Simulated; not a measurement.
Records of electronic-structure calculations.

```xyz
40
Lattice="19.586 0.000 0.000 0.000 16.545 0.000 0.000 0.000 9.805" Properties=species:S:1:pos:R:3 subject="H-capped AlAs nanowire along [111] (40 atoms): a short ab initio trajectory" method="Kohn-Sham DFT, PBE, PAW (set soft_2), plane waves" program="unnamed code" settings_of_one_run="cutoff 420 eV, 1×1×2 k-mesh, Fermi-Dirac occupations, smearing width 0.025 eV" cost="3 runs, 2.3 min in all on 8 threads of AMD EPYC 9R45, shared host (the runs of this entry)" notes="The program’s warnings: xc potential rough in thin density. The run spans 0.04 ps, too short for its means to be equilibrium values." mean_temperature_second_half="491.5 K" temperature_swing_second_half="45.42 K" slope_of_the_conserved_energy_against_time_by_least_squares="0.1562 meV/atom/ps" free_energy_per_atom="-1222.2555 eV/atom" r_m_s_force_component="0.5609 eV/Å" spacing_of_highest_filled_and_lowest_empty_level="3.033 eV" wall_time_of_the_3_dft_runs="2.3 min"
Al    7.708    6.902    3.160
As    7.867    7.111    5.674
Al    5.548    8.351    9.767
As    5.715    8.426    2.525
Al    7.744    9.428    6.595
As    7.728    9.421    9.107
Al   11.766    7.013    3.150
As   11.933    7.265    5.647
Al    9.939    5.593    6.394
As    9.878    6.017    8.965
Al    9.773    8.359    0.129
As    9.728    8.264    2.465
Al    9.819   10.752    3.180
As    9.757   10.619    5.773
Al   11.852    9.613    6.512
As   11.702    9.444    8.987
Al   13.941    8.431    9.625
As   13.847    8.214    2.380
H     7.350    5.543    2.276
H     6.696    6.207    5.975
H     5.890    6.700    9.627
H     4.067    8.458    9.131
H     5.543    9.735    3.145
H     4.499    7.647    2.988
H     6.449   10.220    6.106
H     7.843   10.931    9.486
H    12.018    5.316    2.415
H    13.296    6.857    6.160
H    10.127    4.139    5.813
H    10.284    5.022    0.237
H     8.521    5.544    9.022
H    11.291   11.511    3.036
H     8.728   11.368    2.198
H     9.652   12.038    6.383
H    13.286   10.442    6.222
H    11.397   10.860    9.504
H    13.736    6.905    9.067
H    15.420    9.005    9.338
H    14.767    7.218    3.210
H    14.318    9.348    3.309
```

[Logs are printed without paths, hosts, clocks, repeated set-up lines and the standing remarks that a program may print on its own settings, such as how far it seeks lower states.]

[Hosts, paths, dates, database ids (printed as entryN), source tags and the programs' standing remarks are cut or masked in the printed files.]
